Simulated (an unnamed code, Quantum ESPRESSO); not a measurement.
# Hf3VO8 in the doped fluorite structure: how far a computed U hangs on its recipe

Linear response gives U from how a shell's filling answers a small shift of its potential. The runs below do this for Hf3VO8 in the doped fluorite structure.

Method: functionals named at each step; plane waves, U on orthogonalised atomic orbitals unless named otherwise, collinear spin, no spin–orbit coupling, in Quantum ESPRESSO 7.5.

This account leaves out most program logs.

## Step 1: Set-up

It takes space group Pm-3m (No. 221, cubic). The conventional cell has a = 4.970 Å, b = 4.970 Å, c = 4.970 Å, α = 90.00°, β = 90.00°, γ = 90.00°. Nearest to V lie 8 O at 2.11 Å. Nearest to Hf lie 8 O at 2.17 Å. Nearest to O lie 1 V at 2.11 Å and 3 Hf at 2.17 Å. doped fluorite prototype, lattice typed by the model. Farther neighbours and most contacts between anions are not listed.

This cell was built for the study (doped fluorite prototype, lattice typed by the model), not taken from an experiment.

The cell was relaxed beforehand in the unnamed code under PBEsol, from parallel moments.

## Step 2: Choosing the state

The response depends on the magnetic state, so a state is chosen first, with a typed U.

One start converged, under PBEsol with U = 2.7 eV on Hf d and U = 2.88 eV on V d, ortho-atomic projectors, Quantum ESPRESSO with GBRV potentials.

File pw.in:

```
&control
  calculation = 'scf'
  prefix = 'pw'
  outdir = './tmp/'
  pseudo_dir = './pseudo/'
  verbosity = 'low'
/
&system
  ibrav = 0
  nat = 12
  ntyp = 3
  ecutwfc = 45
  ecutrho = 360
  nbnd = 61
  occupations = 'smearing'
  smearing = 'fd'
  degauss = 0.00367493
  nspin = 2
  starting_magnetization(2) = 0.1538
/
&electrons
  conv_thr = 3.0e-08
  electron_maxstep = 120
  mixing_beta = 0.3
  mixing_mode = 'plain'
/
ATOMIC_SPECIES
  Hf 178.4900 Hf.upf
  V 50.9415 V.upf
  O 15.9990 O.upf
CELL_PARAMETERS angstrom
  4.97016572 0.00000000 0.00000000
  0.00000000 4.97016572 0.00000000
  0.00000000 0.00000000 4.97016572
ATOMIC_POSITIONS crystal
  Hf 0.00000000 0.50000000 0.50000000
  Hf 0.50000000 0.00000000 0.50000000
  Hf 0.50000000 0.50000000 0.00000000
  V 0.00000000 0.00000000 0.00000000
  O 0.24504685 0.24504685 0.24504685
  O 0.75495315 0.75495315 0.24504685
  O 0.75495315 0.24504685 0.75495315
  O 0.24504685 0.75495315 0.75495315
  O 0.24504685 0.24504685 0.75495315
  O 0.75495315 0.75495315 0.75495315
  O 0.24504685 0.75495315 0.24504685
  O 0.75495315 0.24504685 0.24504685
K_POINTS automatic
  4 4 4 0 0 0
HUBBARD {ortho-atomic}
U Hf-5d 2.7
U V-3d 2.88
```

On the command line:

```console
$ OMP_NUM_THREADS=1 mpirun -n 16 pw.x -nk 16 -in pw.in > pw.out
```

The job ended after 68 s (16 MPI ranks of Arm Neoverse N1, shared host; peak memory 2.7 GiB; 17 min of CPU time).

Spin moment in the sphere by atom:

| atom | spin moment in the sphere (μB) |
| --- | --- |
| V1 | 1.17 |
| Hf2 | 0.00 |
| Hf3 | 0.00 |
| Hf4 | 0.00 |
| O5 | -0.05 |
| O6 | -0.05 |
| O7 | -0.05 |
| O8 | -0.05 |
| O9 | -0.05 |
| O10 | -0.05 |
| O11 | -0.05 |
| O12 | -0.05 |

## Step 3: Reference state for the response (PBEsol, q = 0 alone, QE, GBRV)

The response needs a tightly converged ground state with the Hubbard machinery on and a vanishing or chosen U.

The potential files are GBRV's for PBEsol; pw.x takes the functional from them.

pw.in: that of step 2 with these lines changed.

```diff
@@ -14,2 +14,3 @@
   nbnd = 61
+  force_symmorphic = .true.
   occupations = 'smearing'
@@ -18,6 +19,6 @@
   nspin = 2
-  starting_magnetization(2) = 0.1538
+  starting_magnetization(2) = 0.1000
 /
 &electrons
-  conv_thr = 3.0e-08
+  conv_thr = 3.0e-11
   electron_maxstep = 120
@@ -50,3 +51,3 @@
 HUBBARD {ortho-atomic}
-U Hf-5d 2.7
-U V-3d 2.88
+U Hf-5d 1e-08
+U V-3d 1e-08
```

Elapsed: 75 s, on 16 MPI ranks; peak memory 2.7 GiB.

This step gave:

```
magnetization  : 1 μB
final state    : ferromagnetic
largest moment : 0.933 μB
```

The largest moment is 0.93 μB here against 1.17 μB in the state chosen above, so the response is measured on a state that differs from it.

## Step 4: PBEsol, q = 0 alone, QE, GBRV

The cheapest recipe shifts the site in the one cell. hp.x does this by perturbation theory on a saved ground state with a vanishing U.

File hp.in:

```
&inputhp
  prefix = 'pw'
  outdir = './tmp/'
  nq1 = 1, nq2 = 1, nq3 = 1
  conv_thr_chi = 1.0e-06
  iverbosity = 2
/
```

On the command line:

```console
$ OMP_NUM_THREADS=1 mpirun -n 16 hp.x -nk 16 -in hp.in > hp.out
```

It took 14 min on 16 MPI ranks; peak memory 4.2 GiB.

The response of each shell:

| site | electrons | χ₀ (1/eV) | χ (1/eV) | U (eV) |
| --- | --- | --- | --- | --- |
| Hf (site 1 of hp.x) | 1.923 | -0.2516 | -0.1453 | 2.91 |
| Hf (site 2 of hp.x) | 1.923 | -0.2516 | -0.1453 | 2.91 |
| Hf (site 3 of hp.x) | 1.923 | -0.2516 | -0.1453 | 2.91 |
| V (site 4 of hp.x) | 3.192 | -0.5360 | -0.1351 | 5.54 |

For Hf the on-site elements alone give 1/χ₀ − 1/χ = 2.91 eV, and the program reports 2.91 eV from the full matrices.

Hubbard_parameters.dat:

```text
=-------------------------------------------------------------------------------=

                                 Hubbard U parameters:

       site n.  type  label  spin  new_type  new_label  manifold  Hubbard U (eV)
         1        1   Hf       0      1         Hf         5d       2.9058
         2        1   Hf       0      1         Hf         5d       2.9058
         3        1   Hf       0      1         Hf         5d       2.9058
         4        2   V        1      2         V          3d       5.5351

  =-------------------------------------------------------------------------------=

          chi0 matrix :
   -0.251614    0.006014    0.006014    0.008081

    0.006014   -0.251614    0.006014    0.008081

    0.006014    0.006014   -0.251614    0.008081

    0.008081    0.008081    0.008081   -0.536033

          chi matrix :
   -0.145307    0.002628    0.002628    0.001001

    0.002628   -0.145307    0.002628    0.001001

    0.002628    0.002628   -0.145307    0.001001

    0.001001    0.001001    0.001001   -0.135092

        chi0^{-1} matrix :
   -3.981118   -0.099558   -0.099558   -0.063016

   -0.099558   -3.981118   -0.099558   -0.063016

   -0.099558   -0.099558   -3.981118   -0.063016

   -0.063016   -0.063016   -0.063016   -1.868406

        chi^{-1} matrix :
   -6.886962   -0.127217   -0.127217   -0.052933

   -0.127217   -6.886962   -0.127217   -0.052933

   -0.127217   -0.127217   -6.886962   -0.052933

   -0.052933   -0.052933   -0.052933   -7.403543

         Hubbard matrix :
    2.905844    0.027659    0.027659   -0.010082

    0.027659    2.905844    0.027659   -0.010082

    0.027659    0.027659    2.905844   -0.010082

   -0.010082   -0.010082   -0.010082    5.535137
```

U on Hf is 2.91 eV. All images of the site are shifted together here, so the value is not converged.

The response is measured on a state that is ferromagnetic, 0.9 μB.

## Step 5: SCF at the computed U (PBEsol+U (2.91/5.54 eV, computed), QE, GBRV)

A last run at the computed value shows what it does to the state.

pw.in: that of step 3 with these lines changed.

```diff
@@ -14,3 +14,2 @@
   nbnd = 61
-  force_symmorphic = .true.
   occupations = 'smearing'
@@ -22,3 +21,3 @@
 &electrons
-  conv_thr = 3.0e-11
+  conv_thr = 3.0e-08
   electron_maxstep = 120
@@ -51,3 +50,3 @@
 HUBBARD {ortho-atomic}
-U Hf-5d 1e-08
-U V-3d 1e-08
+U Hf-5d 2.91
+U V-3d 5.54
```

On the command line:

```console
$ OMP_NUM_THREADS=1 mpirun -n 16 pw.x -nk 16 -in pw.in > pw.out
```

It took 81 s on 16 MPI ranks; peak memory 2.7 GiB.

Numbers from this step:

| Quantity | Value |
| --- | --- |
| magnetization | 1.98 μB |
| final state | ferromagnetic |
| largest moment | 1.66 μB |

## Step 6: Reference state for the response (PBEsol, q-mesh 2×2×2, with V, QE, GBRV)

pw.in: that of step 5 with these lines changed.

```diff
@@ -14,2 +14,3 @@
   nbnd = 61
+  force_symmorphic = .true.
   occupations = 'smearing'
@@ -21,3 +22,3 @@
 &electrons
-  conv_thr = 3.0e-08
+  conv_thr = 3.0e-11
   electron_maxstep = 120
@@ -50,3 +51,13 @@
 HUBBARD {ortho-atomic}
-U Hf-5d 2.91
-U V-3d 5.54
+V Hf-5d Hf-5d 1 1 1e-08
+V Hf-5d Hf-5d 2 2 1e-08
+V Hf-5d Hf-5d 3 3 1e-08
+V V-3d V-3d 4 4 1e-08
+V O-2p O-2p 5 5 1e-08
+V O-2p O-2p 6 6 1e-08
+V O-2p O-2p 7 7 1e-08
+V O-2p O-2p 8 8 1e-08
+V O-2p O-2p 9 9 1e-08
+V O-2p O-2p 10 10 1e-08
+V O-2p O-2p 11 11 1e-08
+V O-2p O-2p 12 12 1e-08
```

The job ended after 77 s (16 MPI ranks; peak memory 2.7 GiB; 19 min of CPU time).

Read from the output:

* magnetization: 1 μB
* final state: ferromagnetic
* largest moment: 0.933 μB

The largest moment is 0.93 μB here against 1.17 μB in the state chosen above, so the response is measured on a state that differs from it.

## Step 7: PBEsol, q-mesh 2×2×2, with V, QE, GBRV

With the ligand p shell among the responding shells, the off-diagonal response gives the inter-site V too, and the on-site U can change with the larger space. hp.x does this by perturbation theory on a saved ground state with a vanishing U.

File hp.in:

```
&inputhp
  prefix = 'pw'
  outdir = './tmp/'
  nq1 = 2, nq2 = 2, nq3 = 2
  conv_thr_chi = 1.0e-06
  iverbosity = 2
/
```

On the command line:

```console
$ OMP_NUM_THREADS=1 mpirun -n 16 hp.x -nk 16 -in hp.in > hp.out
```

It took 2 h on 16 MPI ranks; peak memory 4.9 GiB.

Bare and screened response, and U:

| site | electrons | χ₀ (1/eV) | χ (1/eV) | U (eV) |
| --- | --- | --- | --- | --- |
| Hf (site 1 of hp.x) | 1.923 | -0.2536 | -0.1462 | 3.15 |
| Hf (site 2 of hp.x) | 1.923 | -0.2536 | -0.1462 | 3.15 |
| Hf (site 3 of hp.x) | 1.923 | -0.2536 | -0.1462 | 3.15 |
| V (site 4 of hp.x) | 3.192 | -3.805 | -0.1425 | 7.12 |
| O (site 5 of hp.x) | 4.796 | -0.1924 | -0.07291 | 9.04 |
| O (site 6 of hp.x) | 4.796 | -0.1924 | -0.07291 | 9.04 |
| O (site 7 of hp.x) | 4.796 | -0.1924 | -0.07291 | 9.04 |
| O (site 8 of hp.x) | 4.796 | -0.1924 | -0.07291 | 9.04 |
| O (site 9 of hp.x) | 4.796 | -0.1924 | -0.07291 | 9.04 |
| O (site 10 of hp.x) | 4.796 | -0.1924 | -0.07291 | 9.04 |
| O (site 11 of hp.x) | 4.796 | -0.1924 | -0.07291 | 9.04 |
| O (site 12 of hp.x) | 4.796 | -0.1924 | -0.07291 | 9.04 |

For Hf the on-site elements alone give 1/χ₀ − 1/χ = 2.90 eV, and the program reports 3.15 eV from the full matrices.

Inter-site terms:

| pair | distance (Å) | V (eV) |
| --- | --- | --- |
| Hf–O | 2.17 | 0.63 |

U on Hf is 3.15 eV. No earlier run differs from this one in a single respect, so no shift is read off.

The response is measured on a state that is ferromagnetic, 0.9 μB.

## Step 8: PBEsol, q-mesh 2×2×2, from U = 3 eV, QE, GBRV

The response is now measured on a state that already has a U. Where the value that comes out equals the one put in, U is self-consistent. hp.x does this by perturbation theory on a saved ground state with the starting U. Its pw.x runs are not shown.

hp.in is that of step 7.

Wall time 85 min (16 MPI ranks); peak memory 4.9 GiB.

The response of each shell:

| site | electrons | χ₀ (1/eV) | χ (1/eV) | U (eV) |
| --- | --- | --- | --- | --- |
| Hf (site 1 of hp.x) | 1.797 | -0.2289 | -0.1385 | 2.85 |
| Hf (site 2 of hp.x) | 1.797 | -0.2289 | -0.1385 | 2.85 |
| Hf (site 3 of hp.x) | 1.797 | -0.2289 | -0.1385 | 2.85 |
| V (site 4 of hp.x) | 3.150 | -2.585 | -0.1417 | 6.62 |

For Hf the on-site elements alone give 1/χ₀ − 1/χ = 2.85 eV, and the program reports 2.85 eV from the full matrices.

Hubbard_parameters.dat:

```text
=-------------------------------------------------------------------------------=

                                 Hubbard U parameters:

       site n.  type  label  spin  new_type  new_label  manifold  Hubbard U (eV)
         1        1   Hf       0      1         Hf         5d       2.8529
         2        1   Hf       0      1         Hf         5d       2.8529
         3        1   Hf       0      1         Hf         5d       2.8529
         4        2   V        1      2         V          3d       6.6233

  =-------------------------------------------------------------------------------=

          chi0 matrix :
   -0.228916    0.001212    0.001212   -0.000779    0.000421    0.000043    0.001212   -0.000779
    0.000421    0.001212    0.000043   -0.000779    0.000059    0.000043    0.000043   -0.000779
    0.000421    0.001212    0.001212    0.001291    0.000059    0.000043    0.001212    0.001291
    0.000059    0.001212    0.000043    0.001291    0.000002    0.000043    0.000043    0.001291

    0.001212   -0.228916    0.001212   -0.000779    0.000043    0.000421    0.001212   -0.000779
    0.001212    0.000421    0.001212    0.001291    0.000043    0.000059    0.001212    0.001291
    0.001212    0.000421    0.000043   -0.000779    0.000043    0.000059    0.000043   -0.000779
    0.001212    0.000059    0.000043    0.001291    0.000043    0.000002    0.000043    0.001291

    0.001212    0.001212   -0.228916   -0.000779    0.001212    0.001212    0.000421    0.001291
    0.000043    0.001212    0.000421   -0.000779    0.000043    0.001212    0.000059    0.001291
    0.001212    0.000043    0.000421   -0.000779    0.001212    0.000043    0.000059    0.001291
    0.000043    0.000043    0.000059   -0.000779    0.000043    0.000043    0.000002    0.001291

   -0.000779   -0.000779   -0.000779   -2.585314   -0.000779   -0.000779    0.001291    0.314443
   -0.000779    0.001291   -0.000779    0.314443   -0.000779    0.001291    0.001291    0.162993
    0.001291   -0.000779   -0.000779    0.314443    0.001291   -0.000779    0.001291    0.162993
    0.001291    0.001291   -0.000779    0.162993    0.001291    0.001291    0.001291    0.126097

    0.000421    0.000043    0.001212   -0.000779   -0.228916    0.001212    0.001212   -0.000779
    0.000059    0.000043    0.000043   -0.000779    0.000421    0.001212    0.000043   -0.000779
    0.000059    0.000043    0.001212    0.001291    0.000421    0.001212    0.001212    0.001291
    0.000002    0.000043    0.000043    0.001291    0.000059    0.001212    0.000043    0.001291

    0.000043    0.000421    0.001212   -0.000779    0.001212   -0.228916    0.001212   -0.000779
    0.000043    0.000059    0.001212    0.001291    0.001212    0.000421    0.001212    0.001291
    0.000043    0.000059    0.000043   -0.000779    0.001212    0.000421    0.000043   -0.000779
    0.000043    0.000002    0.000043    0.001291    0.001212    0.000059    0.000043    0.001291

    0.001212    0.001212    0.000421    0.001291    0.001212    0.001212   -0.228916   -0.000779
    0.000043    0.001212    0.000059    0.001291    0.000043    0.001212    0.000421   -0.000779
    0.001212    0.000043    0.000059    0.001291    0.001212    0.000043    0.000421   -0.000779
    0.000043    0.000043    0.000002    0.001291    0.000043    0.000043    0.000059   -0.000779

   -0.000779   -0.000779    0.001291    0.314443   -0.000779   -0.000779   -0.000779   -2.585314
   -0.000779    0.001291    0.001291    0.162993   -0.000779    0.001291   -0.000779    0.314443
    0.001291   -0.000779    0.001291    0.162993    0.001291   -0.000779   -0.000779    0.314443
    0.001291    0.001291    0.001291    0.126097    0.001291    0.001291   -0.000779    0.162993

    0.000421    0.001212    0.000043   -0.000779    0.000059    0.000043    0.000043   -0.000779
   -0.228916    0.001212    0.001212   -0.000779    0.000421    0.000043    0.001212   -0.000779
    0.000059    0.001212    0.000043    0.001291    0.000002    0.000043    0.000043    0.001291
    0.000421    0.001212    0.001212    0.001291    0.000059    0.000043    0.001212    0.001291

    0.001212    0.000421    0.001212    0.001291    0.000043    0.000059    0.001212    0.001291
    0.001212   -0.228916    0.001212   -0.000779    0.000043    0.000421    0.001212   -0.000779
    0.001212    0.000059    0.000043    0.001291    0.000043    0.000002    0.000043    0.001291
    0.001212    0.000421    0.000043   -0.000779    0.000043    0.000059    0.000043   -0.000779

    0.000043    0.001212    0.000421   -0.000779    0.000043    0.001212    0.000059    0.001291
    0.001212    0.001212   -0.228916   -0.000779    0.001212    0.001212    0.000421    0.001291
    0.000043    0.000043    0.000059   -0.000779    0.000043    0.000043    0.000002    0.001291
    0.001212    0.000043    0.000421   -0.000779    0.001212    0.000043    0.000059    0.001291

   -0.000779    0.001291   -0.000779    0.314443   -0.000779    0.001291    0.001291    0.162993
   -0.000779   -0.000779   -0.000779   -2.585314   -0.000779   -0.000779    0.001291    0.314443
```

U on Hf is 2.85 eV. No earlier run differs from this one in a single respect, so no shift is read off.

The response is measured on a state that is ferromagnetic, 1.2 μB.

## Step 9: Side by side

| run | k-mesh | state of the response | U(Hf) (eV) | U(V) (eV) | largest moment at that U (μB) | CPU time |
| --- | --- | --- | --- | --- | --- | --- |
| PBEsol, q = 0 alone, QE, GBRV | 4×4×4 | ferromagnetic, 0.9 μB | 2.91 | 5.54 | 1.66 | 3.9 h |
| PBEsol, q-mesh 2×2×2, with V, QE, GBRV | 4×4×4 | ferromagnetic, 0.9 μB | 3.15 | 7.12 | - | 30 h |
| PBEsol, q-mesh 2×2×2, from U = 3 eV, QE, GBRV | 4×4×4 | ferromagnetic, 1.2 μB | 2.85 | 6.62 | 1.67 | 21 h |

## Step 10: Results

| Quantity | Value |
| --- | --- |
| V to the nearest ligands (q-mesh 2×2×2) | 0.63 eV |
| range of U(Hf) over these recipes | 2.85 to 3.15 eV |

What this shows: Linear response puts U for Hf in Hf3VO8 in the doped fluorite structure at 2.9 eV (PBEsol, q = 0 alone, QE, GBRV), and the recipes tried spread from 2.9 to 3.2 eV. With q = 0 alone hp.x shifts all images of a site together, so that value is not converged; nor was the finest mesh tested against a denser one. As a rule V settles more slowly with the mesh of wavevectors than U does. The response was measured on a state whose moment differs from the one chosen first, and U belongs to that state. The magnetic states on which the responses were measured: ferromagnetic, 0.9 μB and ferromagnetic, 1.2 μB; 1 start finished among the 1 run to choose the order. The cell was built from a prototype and relaxed; a distortion that needs a larger cell, or another structure that the compound may prefer, is not captured.

[Logs and program files are shortened in this print: banners, set-up blocks, solver, clock and traceback lines can be left out without a mark of their own.]

[Logs are printed without paths, hosts, clocks, repeated set-up lines and the standing remarks that a program may print on its own settings, such as how far it seeks lower states.]

[Hosts, paths, dates, database ids (printed as entryN), source tags and the programs' standing remarks are cut or masked in the printed files.]

[Where a cell is said to come from a database of computed structures, the database is the Materials Project.]
